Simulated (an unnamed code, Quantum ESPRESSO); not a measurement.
# SrHfO3 (cubic perovskite): bulk modulus from a few volumes

How stiff is cubic perovskite SrHfO3 under hydrostatic load? Each row relaxes cell and atoms at a set pressure. The symmetry of the cell is held, so distortions that would lower it, which this phase may prefer, aren't tested. The phase is followed to these pressures whether or not it stays the stable one.

Calculated with the unnamed code, PBEsol, PAW files of the set soft_1, cutoff 600 eV, Fermi–Dirac smearing 0.02 eV, k-mesh 7×7×7, no spin polarisation, no spin-orbit coupling.

Reference cell, relaxed at zero pressure with PBEsol (Pm-3m): a = 4.1064 Å, b = 4.1064 Å, c = 4.1064 Å, α = 90.00°, β = 90.00°, γ = 90.00°.

```csv
atom,x,y,z
Hf,0.5000,0.5000,0.5000
Sr,0.0000,0.0000,0.0000
O,0.5000,0.5000,0.0000
O,0.5000,0.0000,0.5000
O,0.0000,0.5000,0.5000
```

| V (Å³/atom) | V/V0 | P (GPa) | E − E0 (meV/atom) |
| --- | --- | --- | --- |
| 14.1943 | 1.0249 | −3.999 | 4.4 |
| 13.4716 | 0.9727 | 4.998 | 5.7 |
| 13.1423 | 0.9490 | 10.001 | 21.0 |
| 12.8504 | 0.9279 | 15.000 | 43.7 |
| 12.1328 | 0.8761 | 30.001 | 142.9 |

V0 = 13.8492 Å³ an atom, where the residual pressure P0 is −0.013 GPa. **Question.** Fit the Birch–Murnaghan law and give the pressure and the energy at V = 12.5883 Å³ an atom, a row left out above.

With the Eulerian strain f = ½[(V0/V)^(2/3) − 1] and F = (P − P0)/[3f(1 + 2f)^(5/2)], the third-order law is the line F = B0 + (3/2) B0 (B′ − 4) f.

| f | F (GPa) |
| --- | --- |
| 0.04611 | 174.04 |
| 0.02558 | 172.66 |
| 0.01777 | 172.11 |
| 0.00930 | 171.52 |
| −0.00814 | 170.12 |

A straight line through the 5 rows: the means are 0.01812 for f and 172.09 for F, Σ(Δx)² = 0.001607 and ΣΔxΔy = 0.1156, so the slope is 0.1156/0.001607 = 71.944 and the intercept 172.09 − (71.944)(0.01812) = 170.79.

Hence B0 = 170.8 GPa and B′ = 4 + (71.9)/(1.5 × 170.8) = 4.28. For the withheld volume f = 0.03285, F = 173.15 GPa and P = 20.00 GPa. The run itself gives 20.00 GPa, so the estimate misses by 0.00 GPa, a rounding's worth.

Integrating the same law gives E − E0 = (9/2) B0 V0 f²[1 + (B′ − 4) f] + P0(V0 − V), with 1 GPa Å³ = 6.2415 meV: 72.3 meV an atom. The run itself gives 72.3 meV, so the estimate misses by 0.0 meV, a rounding's worth.

The same fit over all rows at other levels or in other programs gives B0 = 175 GPa with PBEsol (Quantum ESPRESSO, GBRV).

Wall times in the study that this comes from, which may hold more runs than are used here (PBEsol, SrHfO3, 5 atoms, k-mesh 7×7×7), on shared hosts:

| program | run | cutoff | hardware | runs | wall time |
| --- | --- | --- | --- | --- | --- |
| unnamed code | cell relaxation | 600 eV | 4 threads of Arm Neoverse V1 | 1 | 5.8 s |
| unnamed code | cell relaxation and bands | 600 eV | 4 threads of Arm Neoverse V1 | 7 | 6.9 to 14 s each |

[Logs are printed without paths, hosts, clocks, repeated set-up lines and the standing remarks that a program may print on its own settings, such as how far it seeks lower states.]

[This study's Quantum ESPRESSO runs used version 7.5.]
